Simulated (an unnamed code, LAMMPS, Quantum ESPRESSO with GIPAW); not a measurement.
# From 29Si NMR to local structure in Si7Zn5O19

The model is a silicate glass of 31 atoms, Si7Zn5O19, relaxed by DFT. Its 29Si parameters were calculated by GIPAW (PBE, shifts against TMS).

Simulated spectrum: 29Si MAS at 12.5 kHz, 16.4 T (138.8 MHz), lines broadened by 6 ppm; rigid lattice, with dipolar and J couplings left out.

δ (ppm), intensity and a bar:
```
     31.8       0.00 
     27.1       0.00 
     22.4       0.00 
     17.7       0.00 
     13.0       0.00 
      8.3       0.00 
      3.6       0.00 
     -1.0       0.00 
     -5.7       0.00 
    -10.4       0.00 
    -15.1       0.00 
    -19.8       0.00 
    -24.5       0.00 
    -29.2       0.00 
    -33.9       0.00 
    -38.5       0.00 
    -43.2       0.00 
    -47.9       0.00 
    -52.6       0.00 
    -57.3       0.00 
    -62.0       0.00 
    -66.7       0.01 
    -71.3       0.01 
    -76.0       0.02 #
    -80.7       0.12 ####
    -85.4       0.74 ######################
    -86.2       0.78 #######################
    -90.1       0.59 ##################
    -94.8       0.99 ##############################
    -95.2       1.00 ##############################
    -99.5       0.75 ######################
   -104.1       0.51 ###############
   -108.8       0.08 ##
   -113.5       0.02 #
   -118.2       0.01 
   -122.9       0.01 
   -127.6       0.00 
   -131.9       0.00
```

Well-separated maxima, weaker and overlapping ones left out (ppm: height): -86.2: 0.78, -95.2: 1.00. Spinning sidebands lie 90 ppm apart.

| line | δ_iso (ppm) | span on the shift scale (ppm) |
| --- | --- | --- |
| 1 | -85.7 | 40.6 |
| 2 | -86.6 | 64.1 |
| 3 | -92.4 | 57.9 |
| 4 | -95.0 | 34.3 |
| 5 | -96.2 | 55.5 |
| 6 | -100.2 | 28.2 |
| 7 | -103.6 | 32.7 |

Q: Sort the Si atoms by their surroundings.

In the model: Q2: lines 1, 2, 3, 5; Q3: lines 4, 6; Q4: line 7. Some classes lie closer than the error of the calculation, or overlap, so these parameters alone don't settle every line.

| atom | surroundings | further | mean bond (Å) | bridge angle (°) | δ_iso (ppm) |
| --- | --- | --- | --- | --- | --- |
| Si3 | Q2 | next 2 Si | 1.638 | 139 | -85.7 |
| Si5 | Q2 | next 2 Si | 1.651 | 133 | -86.6 |
| Si7 | Q2 | next 2 Si | 1.644 | 151 | -92.4 |
| Si6 | Q3 | next 3 Si | 1.636 | 139 | -95.0 |
| Si2 | Q2 | next 2 Si | 1.642 | 148 | -96.2 |
| Si4 | Q3 | next 3 Si | 1.635 | 150 | -100.2 |
| Si1 | Q4 | next 4 Si | 1.634 | 141 | -103.6 |

The mean 29Si shift falls with the number of bridging anions, by 6 to 7 ppm per bridge from Q2 to Q4, the order on which Qn assignments rest, though with so few atoms angles weigh in as well. The shares of structural units belong to this one small cell, cooled at 50 K/ps, and are not those of a real glass. The k mesh (2×2×2, shifted) is coarse and was not converged for this cell. The reference line of 29Si has a scatter of 1.4 ppm.

Measured cost of this study's runs, whether or not they are used above (PBE, Zn5Si7O19, 31 atoms, k-mesh 2×2×2, cutoff 50 Ry), all on 4 MPI ranks of Arm Neoverse V1, shared host:

| program | run | wall time |
| --- | --- | --- |
| Quantum ESPRESSO's pw.x | SCF | 4.6 min |
| Quantum ESPRESSO's gipaw.x | NMR shieldings | 57 min |

Each time is that of one step. Some steps read the files of earlier runs, which need not all be listed here.

[Logs are printed without paths, hosts, clocks, repeated set-up lines and the standing remarks that a program may print on its own settings, such as how far it seeks lower states.]

[Hosts, paths, dates, database ids (printed as entryN), source tags and the programs' standing remarks are cut or masked in the printed files.]

[Where a shifted k mesh is named, it is that of the shielding runs; field gradients and relaxations by the unnamed code can have run on the unshifted mesh.]

[This study's Quantum ESPRESSO runs used a patched development version (8.0dev).]
